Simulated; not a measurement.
# linear Tc chain: one bond drawn out

How fast does the current decay across a gap in a linear Tc chain?

Method: DFT PBE, plane waves, PAW; relaxation of a chain's period, in the first sound run; inputs show where later runs differ.

### Step 1. The structure

The cell holds 1 atom: 1 Tc. Cell: a = 7.500 Å, b = 7.500 Å, c = 2.734 Å, α = 90.0°, β = 90.0°, γ = 90.0°. Vacuum lies along a and b. The structure's axis is c.

### Step 2. Relaxation of atoms and period

Band widths follow the bond lengths, so the chain is relaxed first. The atoms and the third cell vector are free; the box across stays fixed as vacuum. Moments are seeded so that a magnetic state can form if it lies lower. A Fermi-Dirac smearing is set since the result may be a metal. The pressure printed is a third of the stress's trace over the whole box, vacuum included; only the stress along the axis is relaxed.

input.yaml

```yaml
crystal:
  lattice:
    - [7.5, 0.0, 0.0]
    - [0.0, 7.5, 0.0]
    - [0.0, 0.0, 2.7342]
  atoms:
    - { symbol: Tc, position: [0.5, 0.5, 0.0], spin: 2.0 }
magnetization:
  spin_polarized: true
kpoints:
  mp_grid: { grid: [1, 1, 30] }
scf:
  occupations: { method: fermi_dirac, width: 0.05 }
hamiltonian:
  xc: pbe
relax:
  cell: { fix: [a, b, alpha, beta, gamma] }
  max_steps: 60
```

On the command line:

```sh
$ dft run input.yaml --threads 4 --pin off --max-ram 8192MiB --backend cpu --events-out ev --progress --plain --runs-dir out
```

Numbers of over 12 decimals in the logs are rounded to 6 here.

Output:

```text
Engine: dft, x86_64-unknown-linux-gnu
Pseudopotentials: kind: paw
Pseudopotential: Tc, paw, valence charge 15, recommended cutoff 500 eV (normal), Tc.paw
Functional definition: PBE
  parameter kappa = 0.804
  parameter beta = 0.066725
  exchange = pbe_x(kappa = kappa, mu = beta*pi^2/3)
  correlation = pbe_c(beta = beta)
Crystal: 1 atoms, lattice volume = 153.799 Å³
Basis set: ecut = 500 eV, 3865 PW (Γ), exchange–correlation on 120×120×40 points (8 copies of the dense FFT grid, shifted against one another)
Bands: 13, of which v1, the nominal top of the filled ones, is band 8 counted from 1 (7 counted from 0)
Symmetry: 16 space group operations
Space group: P4/mmm (ITA 123), of the structure as read, at distance tolerance 5.4e-5 Å
Magnetic group: BNS 123.339 (UNI 999), of the structure as read, at distance tolerance 5.4e-5 Å
k-points: 16 of 30
Non-local potential: Tc, projectors of the file, l = 0: 3, l = 1: 3, l = 2: 2, l = 3: 2
PAW form: soft (Blöchl's): semilocal exchange-correlation on the pseudo side does not see the compensation charge
PAW one-centre angular grid: Tc, 590 points (default); XC on 64 Gauss nodes
Initial density: superposition of atomic densities (neutral atoms: chi_scale 0, normalization atom)
Starting moments: Σ|m| = 2 μB on 1 of 1 site
Initial wavefunctions: pseudopotential atomic-orbital guess
Functional: x = pbe(κ = 0.804, μ = 0.219515), c = pbe(β = 0.066725)
SCF iter   1: F=—  HF=-5392.503211 eV  |F-HF|=—  |Δ(HF+E_count)|=         —  Δρ=1.87e-2 (↑1.80e-2 ↓1.87e-2)  dr2=1.32e0  dr2_m=3.32e-1  M=2.543 μB ∫|m|=2.543 μB  β_m=0.30  ethr=3.10e-3  ⟨swp⟩=5.4  Hψ=2221  notcnv=0
Mixer restart at iter 1: flushing history
preconditioner: auto → LDOS  [metal: Δε(μ)=0.048 eV  Ē_g=4.677 eV  σ=0.050 eV  W_gap=0.23  n_scr=12 (ndim 8)  ℏωp=7.9 eV  f_vac=0.616  D(μ)=4.49/eV (n_scr^D=20)]
spin=Collinear: LDOS preconditioning applied to the charge; magnetization (m = ρ↑ − ρ↓) channel mixes plain (no charge-response kernel on spin).
SCF iter   2: F=—  HF=-5392.638199 eV  |F-HF|=—  |Δ(HF+E_count)|=   1.35e-1  Δρ=1.34e-2 (↑1.32e-2 ↓1.34e-2)  dr2=6.84e-1  dr2_m=1.81e-1  M=2.677 μB ∫|m|=2.677 μB  β_m=0.65  ethr=3.10e-3  ⟨swp⟩=2.2  Hψ=845  notcnv=0  defer=2
SCF iter   3: F=—  HF=-5392.862805 eV  |F-HF|=—  |Δ(HF+E_count)|=   2.25e-1  Δρ=5.85e-3 (↑5.85e-3 ↓5.17e-3)  dr2=5.83e-2  dr2_m=3.42e-2  M=3.222 μB ∫|m|=3.222 μB  β_m=0.82  ethr=3.10e-3  ⟨swp⟩=3.1  Hψ=814  notcnv=0  defer=2
SCF iter   4: F=—  HF=-5392.981333 eV  |F-HF|=—  |Δ(HF+E_count)|=         —  Δρ=4.99e-3 (↑4.99e-3 ↓4.05e-3)  dr2=1.52e-2  dr2_m=2.53e-2  M=3.696 μB ∫|m|=3.696 μB  β_m=0.82  ethr=3.88e-4  ⟨swp⟩=3.2  Hψ=1046  notcnv=0  defer=4
Mixer restart at iter 4: flushing history
SCF iter   5: F=—  HF=-5392.981420 eV  |F-HF|=—  |Δ(HF+E_count)|=   8.69e-5  Δρ=1.87e-3 (↑1.87e-3 ↓1.24e-3)  dr2=2.52e-3  dr2_m=3.16e-3  M=3.744 μB ∫|m|=3.744 μB  β_m=0.91  ethr=1.02e-4  ⟨swp⟩=2.1  Hψ=765  notcnv=0  defer=5
SCF iter   6: F=—  HF=-5392.981896 eV  |F-HF|=—  |Δ(HF+E_count)|=   4.76e-4  Δρ=5.56e-4 (↑5.56e-4 ↓2.54e-4)  dr2=6.67e-4  dr2_m=1.64e-4  M=3.787 μB ∫|m|=3.787 μB  β_m=0.91  ethr=1.68e-5  ⟨swp⟩=2.5  Hψ=721  notcnv=0  defer=5
SCF iter   7: F=—  HF=-5392.981859 eV  |F-HF|=—  |Δ(HF+E_count)|=   3.69e-5  Δρ=1.41e-4 (↑1.41e-4 ↓1.24e-4)  dr2=2.55e-5  dr2_m=1.62e-5  M=3.790 μB ∫|m|=3.790 μB  β_m=0.95  ethr=4.45e-6  ⟨swp⟩=2.6  Hψ=770  notcnv=0  defer=5
SCF iter   8: F=—  HF=-5392.981872 eV  |F-HF|=—  |Δ(HF+E_count)|=   1.33e-5  Δρ=3.01e-5 (↑2.63e-5 ↓3.01e-5)  dr2=3.32e-6  dr2_m=9.36e-8  M=3.790 μB ∫|m|=3.790 μB  β_m=0.96  ethr=1.70e-7  ⟨swp⟩=2.5  Hψ=771  notcnv=0  defer=5
SCF iter   9: F=—  HF=-5392.981874 eV  |F-HF|=—  |Δ(HF+E_count)|=   1.68e-6  Δρ=4.33e-6 (↑4.33e-6 ↓4.16e-6)  dr2=9.05e-8  dr2_m=1.93e-9  M=3.790 μB ∫|m|=3.790 μB  β_m=0.98  ethr=2.21e-8  ⟨swp⟩=2.2  Hψ=666  notcnv=0  defer=5
SCF iter  10: F=-5392.981874 eV  HF=-5392.981874 eV  |F-HF|=5.59e-9  |Δ(HF+E_count)|=   7.83e-8  Δρ=8.30e-7 (↑8.30e-7 ↓7.34e-7)  dr2=1.02e-9  dr2_m=3.46e-10  M=3.790 μB ∫|m|=3.790 μB  ethr=6.04e-10  ⟨swp⟩=2.2  Hψ=1366  notcnv=0
SCF 1 converged in 10 iterations: F = -5392.981874 eV  dr2 = 1.02e-9
  greatest PAW one-centre occupation: 0.989 electrons in one spin orbital (limit 2), on the Tc atom at site 0 (counted from 0), in its partial waves of l = 0
relax step   1: F+E_penalty+E_count = -5392.98187421 eV  Δ(F+E_penalty+E_count) = +0.000e0 eV  max|allowed force component| = 0.000e0 eV/Å  Δτ_max = 0.0000 Å  P = -1.375 GPa  Ω = 153.799 Å³  fix = [a, b, alpha, beta, gamma]  reactions: a -0.162, b -0.162 GPa  (10 SCF iters, dr2 threshold 1.00e-7 eV, accepted)
Crystal: 1 atoms, lattice volume = 146.301 Å³
Basis set: ecut = 500 eV, 3745 PW (Γ), exchange–correlation on 120×120×40 points (8 copies of the dense FFT grid, shifted against one another)
Initial density: handed on by an earlier stage of this run
Starting moments: Σ|m| = 2 μB on 1 of 1 site; this step starts from the density that it was given
Initial wavefunctions: those handed on with the density
iter 1 solved again at ethr=9.85e-5 eV; its pass at ethr=3.10e-3 eV (dr2=1.48e-2 eV) is discarded
SCF iter   1: F=—  HF=-5393.183450 eV  |F-HF|=—  |Δ(HF+E_count)|=         —  Δρ=6.93e-3 (↑6.93e-3 ↓4.85e-3)  dr2=1.56e-2  dr2_m=4.16e-2  M=3.401 μB ∫|m|=3.401 μB  β_m=0.30  ethr=9.85e-5  ⟨swp⟩=1.0  Hψ=2904  notcnv=0
preconditioner: auto → LDOS  [metal: Δε(μ)=0.011 eV  Ē_g=5.028 eV  σ=0.050 eV  W_gap=0.05  n_scr=12 (ndim 8)  ℏωp=8.1 eV  f_vac=0.658  D(μ)=2.48/eV (n_scr^D=12)]
spin=Collinear: LDOS preconditioning applied to the charge; magnetization (m = ρ↑ − ρ↓) channel mixes plain (no charge-response kernel on spin).
SCF iter   2: F=—  HF=-5393.175071 eV  |F-HF|=—  |Δ(HF+E_count)|=   8.38e-3  Δρ=4.94e-3 (↑4.94e-3 ↓3.61e-3)  dr2=6.89e-3  dr2_m=2.21e-2  M=3.386 μB ∫|m|=3.386 μB  β_m=0.65  ethr=9.85e-5  ⟨swp⟩=2.1  Hψ=530  notcnv=0
SCF iter   3: F=—  HF=-5393.168501 eV  |F-HF|=—  |Δ(HF+E_count)|=   6.57e-3  Δρ=6.81e-4 (↑6.81e-4 ↓5.22e-4)  dr2=1.74e-4  dr2_m=4.15e-4  M=3.321 μB ∫|m|=3.322 μB  β_m=0.76  ethr=4.59e-5  ⟨swp⟩=2.5  Hψ=811  notcnv=0
SCF iter   4: F=—  HF=-5393.168884 eV  |F-HF|=—  |Δ(HF+E_count)|=   3.82e-4  Δρ=1.62e-4 (↑1.62e-4 ↓1.30e-4)  dr2=2.03e-5  dr2_m=2.11e-5  M=3.300 μB ∫|m|=3.300 μB  β_m=0.88  ethr=1.16e-6  ⟨swp⟩=2.8  Hψ=818  notcnv=0
SCF iter   5: F=—  HF=-5393.168969 eV  |F-HF|=—  |Δ(HF+E_count)|=   8.49e-5  Δρ=4.19e-5 (↑4.19e-5 ↓2.56e-5)  dr2=3.10e-6  dr2_m=1.35e-6  M=3.287 μB ∫|m|=3.287 μB  β_m=0.94  ethr=1.35e-7  ⟨swp⟩=2.4  Hψ=749  notcnv=0
[...]
relax step   5: F+E_penalty+E_count = -5393.75779309 eV  Δ(F+E_penalty+E_count) = -1.870e-1 eV  max|allowed force component| = 0.000e0 eV/Å  Δτ_max = 0.0000 Å  P = -0.800 GPa  Ω = 123.808 Å³  energy of the carried Pulay correction = +2.620e-4 eV  fix = [a, b, alpha, beta, gamma]  reactions: a -0.237, b -0.237 GPa  (12 SCF iters, dr2 threshold 1.00e-7 eV, accepted)
[...]
relax step   6: F+E_penalty+E_count = -5393.64257566 eV  Δ(F+E_penalty+E_count) = +1.152e-1 eV  max|allowed force component| = 0.000e0 eV/Å  Δτ_max = 0.0000 Å  P = +2.434 GPa  Ω = 116.450 Å³  energy of the carried Pulay correction = +3.301e-4 eV  fix = [a, b, alpha, beta, gamma]  (8 SCF iters, dr2 threshold 1.00e-7 eV, rejected (line search))
[...]
relax step   7: F+E_penalty+E_count = -5393.76848674 eV  Δ(F+E_penalty+E_count) = -1.069e-2 eV  max|allowed force component| = 0.000e0 eV/Å  Δτ_max = 0.0000 Å  P = -0.287 GPa  Ω = 122.347 Å³  energy of the carried Pulay correction = +2.753e-4 eV  fix = [a, b, alpha, beta, gamma]  reactions: a -0.239, b -0.239 GPa  (10 SCF iters, accepted)
[...]
relax step   8: F+E_penalty+E_count = -5393.76889712 eV  Δ(F+E_penalty+E_count) = -4.104e-4 eV  max|allowed force component| = 0.000e0 eV/Å  Δτ_max = 0.0000 Å  P = -0.150 GPa  Ω = 121.983 Å³  energy of the carried Pulay correction = +2.787e-4 eV  fix = [a, b, alpha, beta, gamma]  reactions: a -0.239, b -0.239 GPa  (7 SCF iters, dr2 threshold 1.00e-7 eV, accepted)
Basis set: ecut = 500 eV, 3055 PW (Γ), exchange–correlation on 120×120×32 points (8 copies of the dense FFT grid, shifted against one another)
Initial wavefunctions: pseudopotential atomic-orbital guess (no wavefunctions were taken with the density)
iter 1 solved again at ethr=1.52e-7 eV; its pass at ethr=3.10e-3 eV (dr2=2.29e-5 eV) is discarded
SCF iter   1: F=—  HF=-5393.768490 eV  |F-HF|=—  |Δ(HF+E_count)|=         —  Δρ=5.55e-5 (↑5.54e-5 ↓5.55e-5)  dr2=3.67e-6  dr2_m=1.24e-11  M=0.000 μB ∫|m|=0.000 μB  β_m=0.65  ethr=1.52e-7  ⟨swp⟩=3.6  Hψ=3640  notcnv=0
preconditioner: auto → Resta (q_TF=auto, 1.924 Å⁻¹)  ε∞=2.9  [insulator: Δε(μ)=0.217 eV  Ē_g=6.377 eV  σ=0.050 eV  W_gap=0.73  n_scr=20 (ndim 8)  ℏωp=8.9 eV  f_vac=0.660  D(μ)=1.50/eV (n_scr^D=8)  ε∞_Penn≈2.9  vacuum switching on, ρ_ref=2.9e-3 e/Å³]
spin=Collinear: Resta preconditioning applied to the charge; magnetization (m = ρ↑ − ρ↓) channel mixes plain (no charge-response kernel on spin).
SCF iter   2: F=—  HF=-5393.768491 eV  |F-HF|=—  |Δ(HF+E_count)|=   9.36e-7  Δρ=2.11e-5 (↑2.11e-5 ↓2.10e-5)  dr2=5.04e-7  dr2_m=6.32e-12  M=0.000 μB ∫|m|=0.000 μB  β_m=0.45  ethr=2.44e-8  ⟨swp⟩=3.0  Hψ=668  notcnv=0
SCF iter   3: F=—  HF=-5393.768493 eV  |F-HF|=—  |Δ(HF+E_count)|=   2.25e-6  Δρ=1.43e-5 (↑1.43e-5 ↓1.43e-5)  dr2=1.93e-7  dr2_m=4.76e-12  M=0.000 μB ∫|m|=0.000 μB  β_m=0.72  ethr=3.36e-9  ⟨swp⟩=2.4  Hψ=573  notcnv=0
SCF iter   4: F=—  HF=-5393.768496 eV  |F-HF|=—  |Δ(HF+E_count)|=   2.50e-6  Δρ=4.00e-6 (↑4.00e-6 ↓3.96e-6)  dr2=9.59e-8  dr2_m=1.01e-12  M=0.000 μB ∫|m|=0.000 μB  β_m=0.86  ethr=1.29e-9  ⟨swp⟩=2.8  Hψ=650  notcnv=0
SCF iter   5: F=—  HF=-5393.768496 eV  |F-HF|=—  |Δ(HF+E_count)|=   3.09e-7  Δρ=7.45e-7 (↑7.36e-7 ↓7.45e-7)  dr2=2.92e-9  dr2_m=1.18e-13  M=0.000 μB ∫|m|=0.000 μB  β_m=0.93  ethr=6.40e-10  ⟨swp⟩=2.1  Hψ=632  notcnv=0
SCF iter   6: F=—  HF=-5393.768496 eV  |F-HF|=—  |Δ(HF+E_count)|=   1.23e-8  Δρ=1.00e-7 (↑9.56e-8 ↓1.00e-7)  dr2=5.12e-11  dr2_m=1.87e-14  M=0.000 μB ∫|m|=0.000 μB  β_m=0.97  ethr=1.95e-11  ⟨swp⟩=2.0  Hψ=614  notcnv=0
SCF iter   7: F=—  HF=-5393.768496 eV  |F-HF|=—  |Δ(HF+E_count)|=   1.21e-7  Δρ=6.42e-8 (↑6.42e-8 ↓6.42e-8)  dr2=8.84e-12  dr2_m=1.44e-15  M=0.000 μB ∫|m|=0.000 μB  β_m=0.90  ethr=1.00e-12  ⟨swp⟩=2.5  Hψ=656  notcnv=0
SCF iter   8: F=—  HF=-5393.768496 eV  |F-HF|=—  |Δ(HF+E_count)|=  5.46e-12  Δρ=2.45e-8 (↑2.45e-8 ↓2.40e-8)  dr2=1.25e-12  dr2_m=4.73e-16  M=0.000 μB ∫|m|=0.000 μB  β_m=0.95  ethr=1.00e-12  ⟨swp⟩=1.0  Hψ=416  notcnv=0
SCF iter   9: F=-5393.768496 eV  HF=-5393.768496 eV  |F-HF|=9.09e-13  |Δ(HF+E_count)|=  1.00e-11  Δρ=6.77e-9 (↑6.77e-9 ↓6.60e-9)  dr2=3.30e-13  dr2_m=2.06e-17  M=0.000 μB ∫|m|=0.000 μB  ethr=1.00e-12  ⟨swp⟩=4.1  Hψ=1558  notcnv=0
the starting moments were not kept: the SCF closed with an absolute magnetisation of 1.2e-8 μB, where they sum to 2 μB in size (1 site). That is at most 0.1 of that sum. Measured as dr2_m measures the in/out step, that magnetisation stands 5.4e-17 eV from none, at or under the dr2_threshold of 1.0e-11 eV: it is no larger than a step whose dr2_m would equal this threshold.
SCF 9 converged in 9 iterations: F = -5393.768496 eV  dr2 = 3.30e-13
relax step   9: F+E_penalty+E_count = -5393.76849589 eV  Δ(F+E_penalty+E_count) = +4.012e-4 eV  max|allowed force component| = 0.000e0 eV/Å  Δτ_max = 0.0000 Å  P = -0.149 GPa  Ω = 121.983 Å³  fix = [a, b, alpha, beta, gamma]  reactions: a -0.238, b -0.238 GPa  stress off target by 3.04e-2 GPa on what of the cell is left free  SCF on the basis re-selected at this cell (its energy is not comparable with the rows above)  (9 SCF iters)
basis re-selected at this cell: Δ(F+E_penalty+E_count) = +4.012e-4 eV, ΔP = +0.001 GPa vs the last step (what re-selecting the basis moved, of the pressure what is left beyond the Pulay correction that the steps carried, after the strain that the cell walked since its last selection, with what the two solves' SCF thresholds leave and, on support functions, any second-order correction that the steps lacked; it is no measure of the basis error at this ecutwfc). The dense FFT grid was sized anew with the basis: this SCF ran on 60×60×16 points, the steps before it on 60×60×20, so part of this shift can come from that change (see relax.cell in the input reference). [rest of the remark cut]
SCF converged after 9 iterations
Magnetization: 0.0000 μB (7.5000 up, 7.5000 down)
Absolute magnetization: 0.0000 μB (∫|ρ↑−ρ↓|, with the PAW one-centre terms)
Spin contamination: 0.0000 ħ² per cell (⟨S²⟩ above its minimum at these occupations)
Per-site moments (μB) at R_I (Å): [(7.134503261248006e-9, 0.894539)]
Free energy (F): -5393.768496 eV
Harris-Foulkes:  -5393.768496 eV  (|F-HF|=9.09e-13)
Internal energy: -5393.755584 eV  (E = F + TS)
E sigma→0 (E₀):  -5393.762040 eV
Entropy (-TS):   -0.012912 eV (-12.912 meV/atom)
Fermi energy:    -1.607522 eV
--- Per-component energies (eV) ---
  E_band       = -403.009601
  E_kinetic    = 627.336416
  E_local      = -4125.081459  (includes V_loc(G=0)·N_el)
  E_nonlocal   = 286.942948
  E_hartree    = 1609.370678
  E_xc         = -236.427212
  E_vxc        = -290.621784  (∫ρ·V_xc dr)
  E_paw        = -3278.554655  (= ΣΔE_a)
  E_vpaw       = -120.327090  (= ΣTr[D̂ρ^β])
  E_aug_tail   = -0.000029  (compensation charges beyond the density's cutoff)
  E_ewald      = -277.342272
  E_smearing   = -0.012912  (= −TS)
  E_closure    = 0.000000  (closes the sum)
  Σ components = -5393.768496   (vs F -5393.768496, Δ=0.00e0)
--- Forces (eV/Å), atoms counted from 1 ---
  atom   1  Tc     0.00000000     0.00000000     0.00000000
  max |Σ_I F_I| component: 1.14e-28 eV/Å
--- Stress (GPa, compression-positive) ---
       -0.238345       0.000000       0.000000
        0.000000      -0.238345       0.000000
        0.000000       0.000000       0.030437
  P = ⅓ Tr σ = -0.1488 GPa (-1.488 kbar)
--- Relaxed structure (8 steps of the walk, 7 accepted, 1 SCFs on fresh bases) ---
  F+E_penalty+E_count = -5393.76849589 eV   max|allowed force component| = 0.000e0 eV/Å   (the final SCF, on the basis selected at the relaxed cell)
  cell:  # Å, volume = 121.9826 Å³
    - [7.5, 0.0, 0.0]
    - [0.0, 7.5, 0.0]
    - [0.0, 0.0, 2.168580]
  atoms:
    - { symbol: Tc, position: [0.5, 0.5, 0.0] }
```

The job ended after 9.5 s (4 threads of Intel Xeon Platinum 8559C (Emerald Rapids), shared host; peak memory 0.64 GiB).

The steps of the relaxation:

```csv
step,energy less that of the first step (eV),largest force component (eV/Å),pressure (GPa),volume (Å³)
1,0.0000,0.0000,-1.38,153.80
2,-0.1871,0.0000,-1.55,146.30
3,-0.4016,0.0000,-1.65,138.80
4,-0.5889,0.0000,-1.09,131.31
5,-0.7759,0.0000,-0.80,123.81
6,-0.6607,0.0000,2.43,116.45
7,-0.7866,0.0000,-0.29,122.35
8,-0.7870,0.0000,-0.15,121.98
9*,-0.7866,0.0000,-0.15,121.98
```

Relaxation steps marked * repeat the geometry before them on a plane-wave basis chosen anew for their cell, so energy and pressure can jump there. Relaxation step 6 was tried and not accepted.

```csv
cell as run,before,after,change
c (Å),2.734,2.169,-20.7 %
```

Final coordinates:

```cif
data_structure
_symmetry_space_group_name_H-M 'P 1'
_symmetry_Int_Tables_number 1
_cell_length_a 7.5000
_cell_length_b 7.5000
_cell_length_c 2.1686
_cell_angle_alpha 90.000
_cell_angle_beta 90.000
_cell_angle_gamma 90.000
_cell_volume 121.98
loop_
_atom_site_label
_atom_site_type_symbol
_atom_site_fract_x
_atom_site_fract_y
_atom_site_fract_z
_atom_site_occupancy
Tc1 Tc 0.50000 0.50000 0.00000 1
```

Numbers from this step:

- energy at zero smearing: -5393.7620 eV
- cell length along the wire: 2.169 Å

The cell's length comes to 2.169 Å with no moment. That is -21 % against the start, more than a small adjustment.

The cell shrank by 20.7 % in its periodic edges.

(Part 1 of 4 ends here.)

[Logs are printed without paths, hosts, clocks, repeated set-up lines and the standing remarks that a program may print on its own settings, such as how far it seeks lower states.]

[Hosts, paths, dates, database ids (printed as entryN), source tags and the programs' standing remarks are cut or masked in the printed files.]
